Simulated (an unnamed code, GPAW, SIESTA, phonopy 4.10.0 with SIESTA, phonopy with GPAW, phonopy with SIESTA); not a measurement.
# Si3Pb (Fm-3m): modes at Γ in several programs, part 2 of 3

Is this structure of Si3Pb (Fm-3m) stable at the zone centre, and do the programs agree?

unnamed code; DFT PBEsol, scalar-relativistic, plane waves, PAW (first level; the others are named where they enter).

So far, highest optical zone-centre mode (no LO-TO term) (cm⁻¹): step 5 (linear response in the unnamed code) 168.

The structure was built from a prototype and need not be the compound's stable phase.

## (6) Forces on displaced atoms, SIESTA PBEsol TZP

At the zone centre all cells move alike, so single atoms of the unit cell are moved, by 0.02 Å along the few directions that symmetry leaves unlike. Strictly confined atomic orbitals (TZP) keep the basis small; forces then carry an error of the basis and a ripple from the real-space grid.

This step: DFT PBEsol, numerical atomic orbitals (TZP), PseudoDojo norm-conserving pseudopotentials converted to PSML (SIESTA 5.4.2).

File forces.py:

```python
import os
import numpy as np
from ase.io import read, write
from ase.units import Rydberg
from ase.calculators.siesta import Siesta
from ase.calculators.siesta.parameters import Species
from glob import glob

def calculator(label):
    return Siesta(label='siesta', directory=label, command='mpirun -n 2 siesta < PREFIX.fdf > PREFIX.out', xc='PBEsol', basis_set='TZP',
                  energy_shift=0.005 * Rydberg, mesh_cutoff=500 * Rydberg, spin='non-polarized', pseudo_path=os.path.abspath('pseudo'), symlink_pseudos=True,
                  species=[Species(symbol=e, basis_set='TZP', pseudopotential=e + '.psml') for e in ['Pb', 'Si']],
                  fdf_arguments={'kgrid.MonkhorstPack': ['10 0 0 0.0', '0 10 0 0.0', '0 0 10 0.0'], 'SCF.DM.Tolerance': 1e-6, 'MaxSCFIterations': 200, 'SCF.MustConverge': True,
                                 'ElectronicTemperature': '0.1 eV', 'SCF.Mixer.Weight': 0.2, 'SCF.Mixer.History': 8, 'Diag.ParallelOverK': True})

forces = []
for name in sorted(glob('POSCAR-*')):
    atoms = read(name, format='vasp')
    atoms.calc = calculator(name.replace('POSCAR', 'disp'))
    forces.append(atoms.get_forces())
    print(name, 'energy', round(atoms.get_potential_energy(), 6), 'eV  largest force', round(float(abs(forces[-1]).max()), 5), 'eV/A', flush=True)
np.save('forces.npy', np.array(forces))
```

File POSCAR:

```
Pb Si
 1.0000000000000000
    -3.3525988506000002    0.0000000000000000    3.3525988506000002
     0.0000000000000000    3.3525988506000002    3.3525988506000002
    -3.3525988506000002    3.3525988506000002    0.0000000000000000
 Pb  Si 
   1   3
Direct
 -0.0000000000000000  0.0000000000000000 -0.0000000000000000
  0.5000000000000000  0.5000000000000000  0.4999999999999999
  0.7500000000000002  0.7500000000000002  0.7500000000000000
  0.2500000000000000  0.2500000000000000  0.2500000000000000
```

File displace.py:

```python
import phonopy
from phonopy.interface.calculator import read_crystal_structure, write_supercells_with_displacements

cell, info = read_crystal_structure('POSCAR', interface_mode='vasp')
ph = phonopy.Phonopy(cell, supercell_matrix=[1, 1, 1], primitive_matrix='P')
ph.generate_displacements(distance=0.02)
write_supercells_with_displacements('vasp', ph.supercell, ph.supercells_with_displacements)
ph.save('phonopy_disp.yaml')
print(len(ph.supercells_with_displacements), 'displaced supercells of', len(ph.supercell), 'atoms')
```

On the command line:

```bash
$ python displace.py
$ python forces.py
```

The log of the run:

```text
POSCAR-001 energy -2254.292014 eV  largest force 0.0961 eV/A
POSCAR-002 energy -2254.29307 eV  largest force 0.0298 eV/A
POSCAR-003 energy -2254.292899 eV  largest force 0.03496 eV/A
```

The largest force components lie between 0.030 and 0.096 eV/Å.

## (7) Force constants by phonopy, SIESTA PBEsol TZP

Forces over shifts give the constants, symmetry fills in the rest, and the drift of the forces is removed so that the acoustic modes vanish at Γ.

File phonons.py:

```python
import numpy as np
import phonopy

ph = phonopy.load('phonopy_disp.yaml', produce_fc=False, is_nac=False)
f = np.load('forces.npy')
ph.forces = f - f.mean(axis=1, keepdims=True)
ph.produce_force_constants()
ph.symmetrize_force_constants()
ph.run_qpoints([[0, 0, 0]])
print('THz', np.round(ph.qpoints.frequencies[0], 3))
ph.set_irreps([0, 0, 0], degeneracy_tolerance=0.05)
ph.show_irreps()
```

On the command line:

```bash
$ python phonons.py
```

The log of the run:

```text
THz [-0.    -0.     0.     3.186  3.186  3.186  5.08   5.08   5.08   5.274
  5.274  5.274]

-------------------------------
  Irreducible representations
-------------------------------
q-point: [0. 0. 0.]
Point group: m-3m
Point group at q-point: m-3m

Original rotation matrices:

     1         2         3         4         5         6
 --------  --------  --------  --------  --------  --------
  1  0  0  -1  0  0   1  1  1  -1 -1 -1   0  1  0   0 -1  0
  0  1  0   0 -1  0   0  0 -1   0  0  1   1  0  0  -1  0  0
  0  0  1   0  0 -1  -1  0  0   1  0  0  -1 -1 -1   1  1  1

     7         8         9        10        11        12
 --------  --------  --------  --------  --------  --------
  0  0 -1   0  0  1   0  0  1   0  0 -1  -1  0  0   1  0  0
  1  1  1  -1 -1 -1  -1 -1 -1   1  1  1   0 -1  0   0  1  0
  0 -1  0   0  1  0   1  0  0  -1  0  0   1  1  1  -1 -1 -1

    13        14        15        16        17        18
 --------  --------  --------  --------  --------  --------
 -1 -1 -1   1  1  1   0 -1  0   0  1  0   0  0  1   0  0 -1
  0  0  1   0  0 -1  -1  0  0   1  0  0   0  1  0   0 -1  0
  0  1  0   0 -1  0   0  0 -1   0  0  1  -1 -1 -1   1  1  1

    19        20        21        22        23        24
 --------  --------  --------  --------  --------  --------
 -1  0  0   1  0  0  -1 -1 -1   1  1  1   0 -1  0   0  1  0
  0  0 -1   0  0  1   1  0  0  -1  0  0   1  1  1  -1 -1 -1
  0 -1  0   0  1  0   0  0  1   0  0 -1  -1  0  0   1  0  0

    25        26        27        28        29        30
 --------  --------  --------  --------  --------  --------
  1  0  0  -1  0  0   1  1  1  -1 -1 -1   0  1  0   0 -1  0
 -1 -1 -1   1  1  1   0 -1  0   0  1  0   0  0  1   0  0 -1
  0  1  0   0 -1  0   0  0 -1   0  0  1   1  0  0  -1  0  0

    31        32        33        34        35        36
 --------  --------  --------  --------  --------  --------
  0  0 -1   0  0  1  -1 -1 -1   1  1  1   0 -1  0   0  1  0
[...]
37        38        39        40        41        42
 --------  --------  --------  --------  --------  --------
[...]
43        44        45        46        47        48
 --------  --------  --------  --------  --------  --------
[...]
Transformation matrix:

-0.500  0.000 -0.500
 0.000  0.500  0.500
 0.500  0.500  0.000

Rotation matrices after transformation matrix:

     E         i        C4        S4       C4^2       sgh
 --------  --------  --------  --------  --------  --------
[...]
C4        S4       C4^2       sgh       C2        sgd
 --------  --------  --------  --------  --------  --------
[...]
C4^2       sgh       C2        sgd       C3        S6
 --------  --------  --------  --------  --------  --------
[...]
C2        sgd       C3        S6        C4        S4
 --------  --------  --------  --------  --------  --------
[...]
C3        S6        C2        sgd       C3        S6
 --------  --------  --------  --------  --------  --------
[...]
C4        S4        C3        S6        C4        S4
 --------  --------  --------  --------  --------  --------
[...]
0  1  0   0 -1  0   0  0  1   0  0 -1   0  0  1   0  0 -1
  1  0  0  -1  0  0   1  0  0  -1  0  0   0 -1  0   0  1  0

    C3        S6        C2        sgd       C3        S6
 --------  --------  --------  --------  --------  --------
  0 -1  0   0  1  0  -1  0  0   1  0  0   0 -1  0   0  1  0
  0  0  1   0  0 -1   0  0  1   0  0 -1   0  0 -1   0  0  1
 -1  0  0   1  0  0   0  1  0   0 -1  0   1  0  0  -1  0  0

    C2        sgd       C3        S6        C4        S4
 --------  --------  --------  --------  --------  --------
 -1  0  0   1  0  0   0  1  0   0 -1  0   1  0  0  -1  0  0
  0  0 -1   0  0  1   0  0 -1   0  0  1   0  0 -1   0  0  1
  0 -1  0   0  1  0  -1  0  0   1  0  0   0  1  0   0 -1  0

Character table:

  1 (   0.000): T1u
    ( 3,   0.0) ( 3, 180.0) ( 1,   0.0) ( 1, 180.0) ( 1, 180.0) ( 1,   0.0)
    ( 1,   0.0) ( 1, 180.0) ( 1, 180.0) ( 1,   0.0) ( 1, 180.0) ( 1,   0.0)
    ( 1, 180.0) ( 1,   0.0) ( 1, 180.0) ( 1,   0.0) ( 0,   0.0) ( 0,   0.0)
    ( 1, 180.0) ( 1,   0.0) ( 0,   0.0) ( 0,   0.0) ( 1,   0.0) ( 1, 180.0)
    ( 0,   0.0) ( 0,   0.0) ( 1, 180.0) ( 1,   0.0) ( 0,   0.0) ( 0,   0.0)
    ( 1,   0.0) ( 1, 180.0) ( 0,   0.0) ( 0,   0.0) ( 1,   0.0) ( 1, 180.0)
    ( 0,   0.0) ( 0,   0.0) ( 1, 180.0) ( 1,   0.0) ( 0,   0.0) ( 0,   0.0)
    ( 1, 180.0) ( 1,   0.0) ( 0,   0.0) ( 0,   0.0) ( 1,   0.0) ( 1, 180.0)

  4 (   3.186): T1u
    ( 3,   0.0) ( 3, 180.0) ( 1,   0.0) ( 1, 180.0) ( 1, 180.0) ( 1,   0.0)
    ( 1,   0.0) ( 1, 180.0) ( 1, 180.0) ( 1,   0.0) ( 1, 180.0) ( 1,   0.0)
    ( 1, 180.0) ( 1,   0.0) ( 1, 180.0) ( 1,   0.0) ( 0,   0.0) ( 0,   0.0)
    ( 1, 180.0) ( 1,   0.0) ( 0,   0.0) ( 0,   0.0) ( 1,   0.0) ( 1, 180.0)
    ( 0,   0.0) ( 0,   0.0) ( 1, 180.0) ( 1,   0.0) ( 0,   0.0) ( 0,   0.0)
    ( 1,   0.0) ( 1, 180.0) ( 0,   0.0) ( 0,   0.0) ( 1,   0.0) ( 1, 180.0)
    ( 0,   0.0) ( 0,   0.0) ( 1, 180.0) ( 1,   0.0) ( 0,   0.0) ( 0,   0.0)
    ( 1, 180.0) ( 1,   0.0) ( 0,   0.0) ( 0,   0.0) ( 1,   0.0) ( 1, 180.0)

  7 (   5.080): T2g
[...]
10 (   5.274): T1u
    ( 3,   0.0) ( 3, 180.0) ( 1,   0.0) ( 1, 180.0) ( 1, 180.0) ( 1,   0.0)
    ( 1,   0.0) ( 1, 180.0) ( 1, 180.0) ( 1,   0.0) ( 1, 180.0) ( 1,   0.0)
    ( 1, 180.0) ( 1,   0.0) ( 1, 180.0) ( 1,   0.0) ( 0,   0.0) ( 0,   0.0)
    ( 1, 180.0) ( 1,   0.0) ( 0,   0.0) ( 0,   0.0) ( 1,   0.0) ( 1, 180.0)
    ( 0,   0.0) ( 0,   0.0) ( 1, 180.0) ( 1,   0.0) ( 0,   0.0) ( 0,   0.0)
    ( 1,   0.0) ( 1, 180.0) ( 0,   0.0) ( 0,   0.0) ( 1,   0.0) ( 1, 180.0)
    ( 0,   0.0) ( 0,   0.0) ( 1, 180.0) ( 1,   0.0) ( 0,   0.0) ( 0,   0.0)
    ( 1, 180.0) ( 1,   0.0) ( 0,   0.0) ( 0,   0.0) ( 1,   0.0) ( 1, 180.0)
```

Numbers from this step:

```yaml
highest_optical_zone_centre_mode_no_lo_to_term: 175.9 cm⁻¹
lowest_optical_zone_centre_mode: 106.3 cm⁻¹
```

No LO-TO term; unit eigenvectors of the mass-weighted matrix. The modes at Γ (shares of kinetic energy by element, %):

```
mode  frequency (cm⁻¹)  symmetry  Pb %  Si %
   1               0.0       T1u    71    29
   2               0.0       T1u    71    29
   3               0.0       T1u    71    29
   4             106.3       T1u     0   100
   5             106.3       T1u     0   100
   6             106.3       T1u     0   100
   7             169.5       T2g     0   100
   8             169.5       T2g     0   100
   9             169.5       T2g     0   100
  10             175.9       T1u    29    71
  11             175.9       T1u    29    71
  12             175.9       T1u    29    71
```

Displacements in mode 4 (106.3 cm⁻¹), the largest set to 1:
```
Pb1  0.00  0.00 -0.01
Si2  0.02 -0.29  1.00
Si3 -0.01  0.13 -0.45
Si4 -0.01  0.13 -0.45
```

Displacements in mode 10 (175.9 cm⁻¹), the largest set to 1:
```
Pb1  0.09  0.00  0.39
Si2 -0.20 -0.01 -0.86
Si3 -0.23 -0.01 -1.00
Si4 -0.23 -0.01 -1.00
```

The highest optical mode goes from 168 cm⁻¹ in the first level to 176 cm⁻¹ in the same cell.

## (8) The two compared: unnamed-code PBEsol and SIESTA PBEsol TZP

Both runs label their modes, so like is set beside like.

Numbers from this step:

```yaml
root_mean_square_difference: 14.12 cm⁻¹
largest_difference: 19.7 cm⁻¹
```

Optical modes, paired by symmetry label. Frequencies side by side, by row:

```
q (reciprocal lattice)  mode  unnamed PBEsol (cm⁻¹)  SIESTA PBEsol TZP (cm⁻¹)
                 0 0 0     4                  86.6                     106.3
                 0 0 0     5                  86.6                     106.3
                 0 0 0     6                  86.6                     106.3
                 0 0 0     7                 157.5                     169.5
                 0 0 0     8                 157.5                     169.5
                 0 0 0     9                 157.5                     169.5
                 0 0 0    10                 167.8                     175.9
                 0 0 0    11                 167.8                     175.9
                 0 0 0    12                 167.8                     175.9
```

The largest difference on the solved modes is 19.7 cm⁻¹, 12 % of the first level's highest frequency, on a mode that goes from 87 to 106 cm⁻¹. With one functional a miss of this size is no scatter between programs: it points to the atomic-orbital basis, its grid or the pseudopotentials of the second run.

## (9) Forces on displaced atoms, GPAW LDA dzp

Atomic orbitals (dzp) on a grid make a smaller and less complete basis than plane waves.

This step: DFT LDA, scalar-relativistic, numerical atomic orbitals (dzp), GPAW PAW setups (GPAW 26.7.0).

File forces.py:

```python
import os
import numpy as np
from ase.io import read, write
from gpaw import GPAW, FermiDirac
from glob import glob
from ase.parallel import parprint, world

def calculator(label):
    return GPAW(mode='lcao', basis='dzp', h=0.2, xc='LDA', kpts={'size': (10, 10, 10), 'gamma': True},
                occupations=FermiDirac(0.1), convergence={'density': 1e-7}, maxiter=200, txt=label + '.txt')

forces = []
for name in sorted(glob('POSCAR-*')):
    atoms = read(name, format='vasp')
    atoms.calc = calculator(name.replace('POSCAR', 'disp'))
    forces.append(atoms.get_forces())
    parprint(name, 'energy', round(atoms.get_potential_energy(), 6), 'eV  largest force', round(float(abs(forces[-1]).max()), 5), 'eV/A', flush=True)
if world.rank == 0:
    np.save('forces.npy', np.array(forces))
```

POSCAR is that of step 6.

displace.py is that of step 6.

On the command line:

```bash
$ python displace.py
$ mpirun -n 2 gpaw python forces.py
```

The log of the run:

```text
POSCAR-001 energy -18.890816 eV  largest force 0.09551 eV/A
POSCAR-002 energy -18.892097 eV  largest force 0.02734 eV/A
POSCAR-003 energy -18.891627 eV  largest force 0.03037 eV/A
```

The largest force components lie between 0.027 and 0.096 eV/Å.

(Continued in part 3 of 3.)

[Host names and launcher messages were left out of these logs when they were recorded.]

[Logs are printed without paths, hosts, clocks, repeated set-up lines and the standing remarks that a program may print on its own settings, such as how far it seeks lower states.]

[Hosts, paths, dates, database ids (printed as entryN), source tags and the programs' standing remarks are cut or masked in the printed files.]
